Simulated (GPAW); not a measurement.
## Sb chain with one Pd atom in line: current against bias, fitted and tested on a withheld row

System: Sb chain with one Pd atom in line, 8 Sb and 1 Pd in the cell. Cell as run: a = 9.000, b = 9.000, c = 24.473 Å, angles 90.0, 90.0, 90.0°, 9 atoms. From the study “A Sb chain with one Pd atom in line: transmission at several levels”.

Method: GPAW LCAO, PAW setups; Landauer transmission from Green's functions with principal layers (ASE), zero bias; GPAW LCAO, PAW setups; Landauer transmission from Green's functions with principal layers (ASE), zero bias (GPAW 26.7.0). Settings shared by all rows: DZP basis, PBE, grid spacing 0.2 Å, smearing width 0.1 eV, energies (-2, 2, 0.05) eV, broadening 0.0001 eV, 1×1×3 SCF mesh, 20 k-points along the leads, period 5.5 Å, temperature 300 K. The geometry was built from estimated bond lengths and not relaxed, so the numbers describe this model structure. The run had no spin polarisation, so a magnetic state, which chains and small molecules with open shells often have, wasn't tested. Spin-orbit coupling is left out, which matters for the heavy atoms here. The currents use the zero-bias T(E) throughout, which holds only while the bias is small against the distance to the nearest feature.

Current through one cell, from the zero-bias transmission. not self-consistent under bias; the bias window is split evenly.

Results; the value marked ? is withheld:

```csv
bias (V),current (μA)
0.1,10.7
0.2,21.3
0.5,53.0
1,104.6
1.5,?
2,208.3
```

Fit the rows given and predict the current at bias = 1.5 V.

**Law.** With a transmission fixed at zero bias and a window split evenly, the current is odd in the bias: the first term is the conductance and the next ones follow the change of the transmission across the window. In symbols, I = c1 V + c3 V³ + c5 V⁵, with current in μA.

**Fit.** Least squares on 5 rows gives c1 = 106.611, c3 = -2.4783 and c5 = 0.46577.

| bias (V) | computed | fit | computed − fit |
| --- | --- | --- | --- |
| 0.1 | 10.7 | 10.66 | 0.04 |
| 0.2 | 21.3 | 21.30 | 0.00 |
| 0.5 | 53.0 | 53.01 | -0.01 |
| 1 | 104.6 | 104.60 | 0.00 |
| 2 | 208.3 | 208.30 | 0.00 |

In this fit the linear term is a conductance of 1.38 G₀ (G₀ = 77.48 μS).

**Prediction.** At bias = 1.5 V the law predicts 155.09 μA. The computed value is 155.1 μA, within one unit of its last digit of the prediction. The row lies between fitted rows, so this is an interpolation. The miss is of the size of the rounding of the printed values.

Run time: 26 s on 1 thread of Arm Neoverse V2, shared host (GPAW, transmission, PBE, LCAO, Sb8Pd, 9 atoms, k-mesh 1×1×3, basis dzp, transverse mesh 1×1).

[Logs are printed without paths, hosts, clocks, repeated set-up lines and the standing remarks that a program may print on its own settings, such as how far it seeks lower states.]

[Hosts, paths, dates, database ids (printed as entryN), source tags and the programs' standing remarks are cut or masked in the printed files.]
